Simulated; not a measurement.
# Screened interactions in PtS2 (1T sheet)

Wanted: the parameters of a Hubbard-Kanamori model for PtS2 (1T sheet).

Calculated with an electronic-structure code; non-magnetic PBEsol, then constrained RPA, plane waves, PAW.

## 1. The structure

The cell holds 3 atoms: 1 Pt and 2 S. Cell: a = 3.536 Å, b = 3.536 Å, c = 29.688 Å, α = 90.0°, β = 90.0°, γ = 120.0°. Vacuum lies along c.

The structure was relaxed with PBEsol. The structure was generated from a model, not taken from a measurement. The runs that relaxed it are not among those shown. The program's search for lower electronic states was switched off, so nothing shows that the state found is the lowest. Spin-orbit coupling is left out unless a step names it. The default PAW set here is soft_2. Its files were made with PBE. The Coulomb interaction is cut off across the vacuum.

## 2. PBEsol bands and orbital weights

This step: DFT, PBEsol, plane waves, PAW.

Contents of input.yaml:

```yaml
crystal:
  lattice:
    - [0.0, 2.50030696, 2.50030696]
    - [2.50030696, -2.50030696, 0.0]
    - [17.14028275, 17.14028275, -17.14028275]
  atoms:
    - { symbol: Pt, position: [0.0, 0.0, 0.3190518394] }
    - { symbol: S, position: [0.3333333333, 0.6666666667, 0.3600431717] }
    - { symbol: S, position: [0.6666666667, 0.3333333333, 0.2780605071] }
  periodic: [true, true, false]
kpoints:
  mp_grid: { grid: [12, 12, 1] }
  band_path:
    path:
      - [0.0, 0.0, 0.0]
      - [0.5, 0.0, 0.0]
      - [0.33333333, 0.33333333, 0.0]
      - [0.0, 0.0, 0.0]
    npoints: 10
hamiltonian:
  xc: pbesol
scf:
  occupations: { method: gaussian, width: 0.08 }
  n_extra_bands: 19
  max_iter: 150
  lower_state_search: "off"
output:
  eigenvalues: true
  forces: true
  stress: true
  fatbands: true
  write_density: true
  write_potential: true
  elf: true
  volumetric_format: npy
```

The run is started by

```bash
$ dft run input.yaml --threads 4 --pin off --max-ram 14745MiB --backend cpu --events-out ev --progress --plain --runs-dir out
```

Numbers of over 12 decimals in the logs are rounded to 6 here.

The log of the run:

```text
scf.n_extra_bands = 19 over 15 filled bands (N_el = 30.0): the run solves 34 bands
Engine: dft, aarch64-unknown-linux-gnu
Pseudopotentials: kind: paw
Pseudopotential: Pt, paw, valence charge 18, recommended cutoff 420 eV (normal), Pt.paw
Pseudopotential: S, paw, valence charge 6, recommended cutoff 420 eV (normal), S.paw
Functional definition: PBEsol
  exchange = pbesol_x
  correlation = pbesol_c
Crystal: 3 atoms, lattice volume = 321.459 Å³
Basis set: ecut = 420 eV, 6225 PW (Γ), exchange–correlation on 48×48×400 points (8 copies of the dense FFT grid, shifted against one another)
Bands: 34, of which v1, the nominal top of the filled ones, is band 15 counted from 1 (14 counted from 0)
Symmetry: 12 space group operations
Space group: P-3m1 (ITA 164), of the structure as read, at distance tolerance 6.9e-5 Å
k-points: 19 of 144
Non-local potential: Pt, projectors of the file, l = 0: 3, l = 1: 2, l = 2: 2, l = 3: 1
Non-local potential: S, projectors of the file, l = 0: 2, l = 1: 2, l = 2: 2
PAW form: soft (Blöchl's): semilocal exchange-correlation on the pseudo side does not see the compensation charge
PAW frozen core: Pt, regenerated for the run's functional, and the local potential with it (the file was generated under x = pbe(κ = 0.804, μ = 0.219515), c = pbe(β = 0.066725))
PAW frozen core: S, regenerated for the run's functional, and the local potential with it (the file was generated under x = pbe(κ = 0.804, μ = 0.219515), c = pbe(β = 0.066725))
PAW one-centre angular grid: Pt, 590 points (default); XC on 64 Gauss nodes
PAW one-centre angular grid: S, 110 points (default); XC on 64 Gauss nodes
Initial density: superposition of atomic densities (neutral atoms: chi_scale 0, normalization atom), corrected by the library's trained network
Initial wavefunctions: pseudopotential atomic-orbital guess
Functional: x = pbesol(κ = 0.804, μ = 0.123457), c = pbesol(β = 0.046)
SCF iter   1: F=—  HF=-14154.822136 eV  |F-HF|=—  |Δ(HF+E_count)|=         —  Δρ=1.87e-3  dr2=1.86e-2  ethr=1.77e-3  ⟨swp⟩=11.5  Hψ=5240  notcnv=0  defer=159
preconditioner: auto → none  [insulator: Δε(μ)=1.761 eV  Ē_g=14.087 eV  σ=0.080 eV  W_gap=1.00  n_scr=16 (ndim 8)  ℏωp=9.7 eV  f_vac=0.789  D(μ)=0.00/eV (n_scr^D=0)  ε∞_Penn≈1.5]
SCF iter   2: F=—  HF=-14154.821377 eV  |F-HF|=—  |Δ(HF+E_count)|=   7.59e-4  Δρ=1.76e-3  dr2=1.74e-2  ethr=6.21e-5  ⟨swp⟩=3.4  Hψ=1285  notcnv=0  defer=215
SCF iter   3: F=—  HF=-14154.818402 eV  |F-HF|=—  |Δ(HF+E_count)|=   2.97e-3  Δρ=6.48e-4  dr2=1.56e-3  ethr=5.81e-5  ⟨swp⟩=2.1  Hψ=562  notcnv=0  defer=215
SCF iter   4: F=—  HF=-14154.818516 eV  |F-HF|=—  |Δ(HF+E_count)|=   1.14e-4  Δρ=2.25e-4  dr2=8.55e-5  ethr=5.20e-6  ⟨swp⟩=3.5  Hψ=830  notcnv=0  defer=215
SCF iter   5: F=—  HF=-14154.818530 eV  |F-HF|=—  |Δ(HF+E_count)|=   1.38e-5  Δρ=6.91e-5  dr2=1.45e-5  ethr=2.85e-7  ⟨swp⟩=3.2  Hψ=949  notcnv=0  defer=221
SCF iter   6: F=—  HF=-14154.818531 eV  |F-HF|=—  |Δ(HF+E_count)|=   1.32e-6  Δρ=1.41e-5  dr2=5.47e-7  ethr=4.85e-8  ⟨swp⟩=2.8  Hψ=769  notcnv=0  defer=224
SCF iter   7: F=-14154.818532 eV  HF=-14154.818532 eV  |F-HF|=1.20e-8  |Δ(HF+E_count)|=   6.19e-7  Δρ=4.15e-6  dr2=3.67e-8  ethr=3.33e-10  ⟨swp⟩=34.6  Hψ=8864  notcnv=0
SCF 1 converged in 7 iterations: F = -14154.818532 eV  dr2 = 3.67e-8
  greatest PAW one-centre occupation: 1.000 electrons in one spin orbital (limit 2), on the Pt atom at site 0 (counted from 0), in its partial waves of l = 0
NSCF: frozen V_eff on 31 k-points
WARN: The input density's exchange-correlation potential varies sharply where the density is thin. Do not read a vacuum level from v_tot or v_xc, or from such a field of the output density. On a cell that repeats whose density bears no net charge and no dipole along the vacuum's axis use v_es (v_loc + v_h of the components); under efield.dipole_correction with no amplitude use v_es + v_field, which holds any external [...]
SCF converged after 7 iterations
Free energy (F): -14154.818532 eV
Harris-Foulkes:  -14154.818532 eV  (|F-HF|=1.20e-8)
Internal energy: -14154.818532 eV  (E = F + TS)
E sigma→0 (E₀):  -14154.818532 eV
Fermi energy:    -5.457440 eV
--- Per-component energies (eV) ---
  E_band       = -810.884780
  E_kinetic    = 850.370624
  E_local      = -50294.682648  (includes V_loc(G=0)·N_el)
  E_nonlocal   = 258.607262
  E_hartree    = 24575.982909
  E_xc         = -452.277492
  E_vxc        = -476.709388  (∫ρ·V_xc dr)
  E_paw        = -10484.042312  (= ΣΔE_a)
  E_vpaw       = -300.425548  (= ΣTr[D̂ρ^β])
  E_aug_tail   = 0.000180  (compensation charges beyond the density's cutoff)
  E_ewald      = 21390.812065
  E_core_change = 0.410880  (= ΣΔE_core)
  E_smearing   = -0.000000  (= −TS)
  E_closure    = 0.000000  (closes the sum)
  Σ components = -14154.818532   (vs F -14154.818532, Δ=0.00e0)
--- Forces (eV/Å), atoms counted from 1 ---
  atom   1  Pt    -0.00000000     0.00000000     0.00000000
  atom   2  S     -0.00200183    -0.00200183     0.00200183
  atom   3  S      0.00200183     0.00200183    -0.00200183
  max |Σ_I F_I| component: 1.30e-18 eV/Å
--- 2D stress c σ (N/m, compression-positive) ---
       -0.012621       0.006311      -0.006311
        0.006311      -0.012621      -0.006311
       -0.006311      -0.006311      -0.012621
  P = ½ c Tr σ = -0.0189 N/m
--- Band table (eV; the first three rows and the last of 19) ---
  k-point 0: bands = [... 11 lower, -7.1476, -7.0737, -6.6378, -6.6378, -3.0327, -3.0327, -0.8460 (-0.8462°), -0.6554 (-0.6557°), ... 15 higher]
  k-point 1: bands = [... 11 lower, -7.5679, -6.9296, -6.5940, -6.4445, -3.4945, -3.1611, -0.6361 (-0.6365°), -0.3990 (-0.4002°), ... 15 higher]
  k-point 2: bands = [... 11 lower, -8.1260, -6.6335, -6.5741, -6.3792, -4.2856, -3.3980, -0.1501 (-0.1511°), 0.0100 (0.0075°), ... 15 higher]
  k-point 18: bands = [... 11 lower, -8.9501, -8.7076, -7.0927, -7.0927, -4.1730, -4.1730, 0.6065, 2.6399, ... 15 higher]
  ° read free of the cell's end (the report's vacuum.weakly_bound_levels)
  °? not known for the slab's own: over its row's bound_up_to_ev there, or no deeper under its free states than its continued_xc_part_ev in size
```

The job ended after 9.9 s (4 threads of Arm Neoverse V1, shared host; peak memory 0.67 GiB).

Numbers from this step:

| Item | Value |
| --- | --- |
| filled bands | 15 |
| gap | 1.785 eV |
| valence top at | k = (0.167, 0.167, 0.000) |
| conduction bottom at | k = (0.000, 0.250, 0.000) |
| least direct gap | 1.937 eV |

The gap is indirect, with the least direct gap 0.15 eV higher.

The electronic bands at the labelled points (eV, zero at the Fermi level):

```
  point  band 12  band 13  band 14  band 15  band 16  band 17  band 18  band 19
      Γ    -1.69    -1.62    -1.18    -1.18     2.42     2.42     4.61     4.80
halfway    -2.99    -1.33    -1.32    -1.05     0.89     1.95     5.27     5.96
      M    -3.11    -3.00    -2.64    -2.34     2.02     2.19     4.62     5.73
halfway    -3.25    -3.21    -2.04    -1.68     1.44     1.79     5.37     6.87
      K    -3.49    -3.25    -1.64    -1.64     1.28     1.28     6.06     8.10
halfway    -3.05    -1.73    -1.40    -0.89     1.21     1.31     6.05     6.15
      Γ    -1.69    -1.62    -1.18    -1.18     2.42     2.42     4.61     4.80
```

Of the projections kept (Pt 5d, S 3p), the largest for each band there; the rest of the weight can lie on other orbitals:

```
point     band 12    band 13     band 14    band 15    band 16    band 17    band 18     band 19
    Γ  Pt 5d 0.49  S 3p 0.98   S 3p 0.98  S 3p 0.98  S 3p 0.70  S 3p 0.70  S 3p 0.06           -
    M  Pt 5d 0.89  S 3p 0.96  Pt 5d 0.61  S 3p 0.97  S 3p 0.58  S 3p 0.70  S 3p 0.26   S 3p 0.01
    K  Pt 5d 0.98  S 3p 0.97   S 3p 0.49  S 3p 0.49  S 3p 0.59  S 3p 0.59  S 3p 0.30  Pt 5d 0.02
    Γ  Pt 5d 0.49  S 3p 0.98   S 3p 0.98  S 3p 0.98  S 3p 0.70  S 3p 0.70  S 3p 0.06           -
```

Valence density in the ca plane at fractional y = 0.333, with atoms of S within 0.2 Å of it. It is the smooth field of the valence electrons, not physical close to the nuclei.

Values in units of 1e-1 e/Å³, 5 rows by 16 columns, each cell a mean:
```
0.0 0.0 0.0 0.0 0.0 0.1 2.3 8.1 4.9 1.7 0.8 0.1 0.0 0.0 0.0 0.0
0.0 0.0 0.0 0.0 0.0 0.2 4.8 7.4 6.1 0.7 0.3 0.1 0.0 0.0 0.0 0.0
0.0 0.0 0.0 0.0 0.0 0.1 2.4 8.4 5.0 1.6 0.7 0.1 0.0 0.0 0.0 0.0
0.0 0.0 0.0 0.0 0.0 0.0 0.4 2.1 5.0 5.2 2.6 0.3 0.0 0.0 0.0 0.0
0.0 0.0 0.0 0.0 0.0 0.0 0.4 1.9 5.1 5.4 2.7 0.3 0.0 0.0 0.0 0.0
```
Columns run along c (16.0 Å, from fractional 0.03 to 0.57 of the cell), rows up along a (3.5 Å). Atoms in or near the plane, at fractional coordinates: S at (0.28, 0.67).

Electrostatic potential energy in the ca plane at fractional y = 0.333, with atoms of S within 0.2 Å of it. With pseudopotentials it is smooth inside the atoms' cores, unlike the true potential.

Ten even steps from '0' (-30 eV) to '9' (0 eV), each cell a mean:
```
99999999999999999986446788889999999999999999
99999999999999999961001689999999999999999999
99999999999999999840000589999999999999999999
99999999999999999840000589999999999999999999
99999999999999999973114788899999999999999999
99999999999999999998777777888999999999999999
99999999999999999999987656677899999999999999
99999999999999999999987545667899999999999999
99999999999999999999887667778999999999999999
```
Columns run along c (16.0 Å, from fractional 0.03 to 0.57 of the cell; values clipped at the 3rd and 97th percentile), rows up along a (3.5 Å). Atoms in or near the plane, at fractional coordinates: S at (0.28, 0.67).

## 3. Constrained RPA: Pt t2g + anion p, bands v9 to v1, 6×6×1 mesh, medium accuracy

Constrained RPA screens the interaction with every transition except those inside the target bands, which a later many-body model would treat itself.

This step: constrained RPA on PBEsol, plane waves, PAW.

input.yaml, the sections that differ from step 2:

```yaml
kpoints:
  mp_grid: { grid: [12, 12, 1] }
output:
  crpa:
    kmesh: [6, 6, 1]
    target_bands: [v9, v1]
    projections:
      - { species: Pt, l: d, shell: 5, orbitals: [dxz, dyz, dxy] }
      - { species: S, l: p, shell: 3 }
  local_orbitals:
    kmesh: [12, 12, 1]
    orbitals:
      - { species: Pt, l: d, shell: 5, orbitals: [dxz, dyz, dxy] }
      - { species: S, l: p, shell: 3 }
    window: { bands: [v9, v1] }
    seedname: lo
# crystal, hamiltonian, scf: as in step 2
```

The log of the run:

```text
[...]
Crystal: 3 atoms, lattice volume = 321.459 Å³
Basis set: ecut = 420 eV, 6225 PW (Γ)
Bands: 34, of which v1, the nominal top of the filled ones, is band 15 counted from 1 (14 counted from 0)
Symmetry: 12 space group operations
[...]
k-points: 19 of 144
[...]
SCF iter   1: F=—  HF=-14154.822130 eV  |F-HF|=—  |Δ(HF+E_count)|=         —  Δρ=1.87e-3  dr2=1.86e-2  ethr=1.77e-3  ⟨swp⟩=11.5  Hψ=5257  notcnv=0  defer=154
[...]
SCF iter   7: F=-14154.818582 eV  HF=-14154.818582 eV  |F-HF|=2.28e-9  |Δ(HF+E_count)|=   4.73e-7  Δρ=4.06e-6  dr2=3.28e-8  ethr=3.33e-10  ⟨swp⟩=22.4  Hψ=6073  notcnv=0
SCF 1 converged in 7 iterations: F = -14154.818582 eV  dr2 = 3.28e-8
[...]
NSCF: frozen V_eff on 22 k-points
[...]
cRPA screening: q 1/36
cRPA screening: q 2/36
cRPA screening: q 6/36 (q-point 3)
cRPA screening: q 10/36 (q-point 4)
cRPA screening: q 12/36 (q-point 8)
cRPA screening: q 14/36 (q-point 9)
cRPA screening: q 18/36 (q-point 10)
cRPA screening: q 22/36 (q-point 11)
cRPA screening: q 26/36 (q-point 12)
cRPA screening: q 28/36 (q-point 15)
cRPA screening: q 30/36 (q-point 16)
cRPA screening: q 34/36 (q-point 17)
cRPA screening: q 36/36 (q-point 22)
SCF converged after 7 iterations
Free energy (F): -14154.818582 eV
[...]
Internal energy: -14154.818582 eV  (E = F + TS)
E sigma→0 (E₀):  -14154.818582 eV
Fermi energy:    -5.457434 eV
[...]
--- Band table (eV; the first three rows and the last of 19) ---
  k-point 0: bands = [... 11 lower, -7.1476, -7.0737, -6.6378, -6.6378, -3.0327, -3.0327, -0.8459 (-0.8462°), -0.6556 (-0.6560°), ... 15 higher]
  k-point 1: bands = [... 11 lower, -7.5679, -6.9296, -6.5940, -6.4445, -3.4945, -3.1611, -0.6363 (-0.6367°), -0.4004 (-0.4018°), ... 15 higher]
  k-point 2: bands = [... 11 lower, -8.1259, -6.6335, -6.5741, -6.3792, -4.2856, -3.3980, -0.1511 (-0.1522°), 0.0073 (0.0044°), ... 15 higher]
  k-point 18: bands = [... 11 lower, -8.9501, -8.7076, -7.0927, -7.0927, -4.1730, -4.1730, 0.6065, 2.6399, ... 15 higher]
  ° read free of the cell's end (the report's vacuum.weakly_bound_levels)
[...]
--- cRPA (band scheme, projected local orbitals): target bands 7..15 (1-based), 9 Wannier function(s), 6×6×1 mesh, 30 bands' worth read of 35 solved, ecut_chi 136.0 eV, v(q+G=0) probe_charge, pair densities all_electron ---
  χ-basis size per q: N_G = 1146..1174
  window electrons = 18.0000, filled by tetrahedron_uncorrected; constrained ε̄⁻¹(q = 0, 0) head = 0.520171; min gauge Gram eig = 0.2560
  Kanamori averages over each shell's own Wannier functions (sites counted from 0, functions from 1):
  Each shell's averages of U are screened by what lies outside the whole window alone: parameters of one model of all the shells.
    Site 0, 5D, 3 of 5 d orbitals (Wannier functions 1, 2, 3; wannier90's mr 2, 3, 5):
      screened: U = 3.5541 eV, U' = 2.6415 eV, J = 0.4387 eV
      screened, to within: U = 1.1e-2 eV, U' = 1.1e-2 eV, J = 7.1e-4 eV
      bare: V = 15.1428 eV, V' = 13.8568 eV, J = 0.6274 eV
    Site 1, 3P, 3 of 3 p orbitals (Wannier functions 4, 5, 6; wannier90's mr 1, 2, 3):
      screened: U = 2.9263 eV, U' = 2.0435 eV, J = 0.2910 eV
      screened, to within: U = 6.1e-3 eV, U' = 6.1e-3 eV, J = 6.9e-4 eV
      bare: V = 11.0150 eV, V' = 9.1660 eV, J = 0.5276 eV
    Site 2, 3P, 3 of 3 p orbitals (Wannier functions 7, 8, 9; wannier90's mr 1, 2, 3):
      screened: U = 2.9263 eV, U' = 2.0435 eV, J = 0.2910 eV
      screened, to within: U = 6.1e-3 eV, U' = 6.1e-3 eV, J = 6.9e-4 eV
      bare: V = 11.0150 eV, V' = 9.1660 eV, J = 0.5276 eV
  Hermiticity witness max|P − P†| over intra, direct and exchange elements: 1.33e-14 eV (screened), 1.11e-16 eV (bare)
  Reality witness max|Im| over intra, direct and exchange elements: 3.07e-12 eV (screened), 1.12e-11 eV (bare)
```

Run time: 5.5 min. Hardware: 4 threads; peak memory 1.8 GiB; 22 min of CPU time.

Numbers from this step:

```
U                                                 : 3.554 eV
U prime (inter-orbital)                           : 2.642 eV
J                                                 : 0.4387 eV
bare V                                            : 15.14 eV
bare J                                            : 0.6274 eV
stated bound on U                                 : 0.01029 eV
U over bare V                                     : 0.2347
electrons in the window                           : 18
head of the constrained inverse dielectric matrix : 0.5202
least eigenvalue of the projection's overlap      : 0.2560
target functions                                  : 9
bands in the sums                                 : 30
r.m.s. miss of the model bands                    : 0.001552 eV
width of the target bands                         : 6.600 eV
weight of the projected orbitals in the window    : 0.9355
```

On the Pt t2g shell, screening brings the on-site interaction from 15.1 eV down to U = 3.55 eV.

Kanamori averages over each shell's functions. Crpa shells, by row:

```
site  element  shell  orbitals  U (eV)  U' (eV)  J (eV)  bare V (eV)  bare V' (eV)  bare J (eV)  bound on U (eV)
   1       Pt     5D         3   3.554    2.642  0.4387        15.14         13.86       0.6274          0.01029
   2        S     3P         3   2.926    2.043   0.291        11.02         9.166       0.5276         0.006023
   3        S     3P         3   2.926    2.043   0.291        11.02         9.166       0.5276         0.006023
```

Projected local orbitals of the target window. The electronic bands at the labelled points (eV, zero at the Fermi level; # counts the bands kept):

```
  point     #6     #7     #8     #9
      Γ  -1.69  -1.62  -1.18  -1.18
halfway  -2.99  -1.33  -1.32  -1.05
      M  -3.11  -3.00  -2.64  -2.34
halfway  -3.25  -3.21  -2.04  -1.68
      K  -3.49  -3.25  -1.64  -1.64
halfway  -3.05  -1.73  -1.40  -0.89
      Γ  -1.69  -1.62  -1.18  -1.18
```

The same for Kohn-Sham, solved directly:

```
point     #6     #7     #8     #9
    Γ  -1.69  -1.62  -1.18  -1.18
    M  -3.11  -3.00  -2.64  -2.34
    K  -3.49  -3.25  -1.64  -1.64
    Γ  -1.69  -1.62  -1.18  -1.18
```

The first set of electronic bands as a text plot (rows in eV):

```
   -1.0 | **********                           *****************
   -1.3 |*  ****  ******                   ****     *********   *
   -1.6 |***        **             ********                  ****
   -1.9 | **        ******        * *****  **     ****       ***
   -2.1 |   **        **  **   *****         *******
   -2.4 |               **  ****                           **
   -2.7 |     **        ******                 ***       **
   -3.0 |       **************               ************
   -3.2 |                   *******************
   -3.5 |                 **   *     ********
   -3.8 |*              **      **                              *
   -4.1 | ********  ****          *                        *****
   -4.3 |     **  **               **   ***              **
   -4.6 |                         ******   *******    ***
   -4.9 |       **    ************             *******
   -5.2 |         ****    **********
   -5.4 |               **          *
   -5.7 |         ******             *       ************
   -6.0 |     ****      ********      **   **            **
   -6.3 |*****    ******        *************************  ******
   -6.5 | ************                  *****  *****************
   -6.8 |*****        **             ***     **              ****
   -7.1 |               **         **
   -7.4 |                 *********
         Γ                   M           K                      Γ
```

Onsite levels, by row:

```
orbital  level less Fermi level (eV)
Pt1 dxz                       -3.734
Pt1 dyz                       -3.734
Pt1 dxy                       -3.734
  S2 pz                       -4.143
  S2 px                       -4.143
  S2 py                       -4.143
  S3 pz                       -4.143
  S3 px                       -4.143
  S3 py                       -4.143
```

Largest distinct elements between sites. Hoppings, by row:

```
   from       to     cell  distance (Å)   t (eV)
  S3 px    S2 px    1 1 0         4.753    1.369
  S3 py  Pt1 dxy    1 1 0         2.377   0.7283
  S2 pz    S3 pz    0 1 0         3.177   0.3482
Pt1 dxz  Pt1 dxz    1 1 0         3.536  -0.2618
  S3 px    S3 px  -1 -1 0         3.536   0.2148
Pt1 dyz    S3 py   -1 0 0         2.377  -0.2052
  S3 px    S3 pz  -1 -1 0         3.536   0.1761
  S3 pz    S2 py   1 -1 0         4.753    0.163
  S2 pz  Pt1 dyz    2 1 0         5.537   0.1553
  S2 py    S2 px    0 1 0         3.536   0.1283
  S2 py    S3 py   -2 1 0         7.753   0.1072
  S2 px    S3 py   -1 0 0         3.177   0.0907
```

(Part 1 of 2 ends here.)

[Paths, hosts, dates, memory and timing lines, banners, echoed tables and standing remarks are left out of the program output.]

[Logs are printed without paths, hosts, clocks, repeated set-up lines and the standing remarks that a program may print on its own settings, such as how far it seeks lower states.]

[Runs of the session that timed out or met a known fault of the program may be left out.]

[Hosts, paths, dates, database ids (printed as entryN), source tags and the programs' standing remarks are cut or masked in the printed files.]
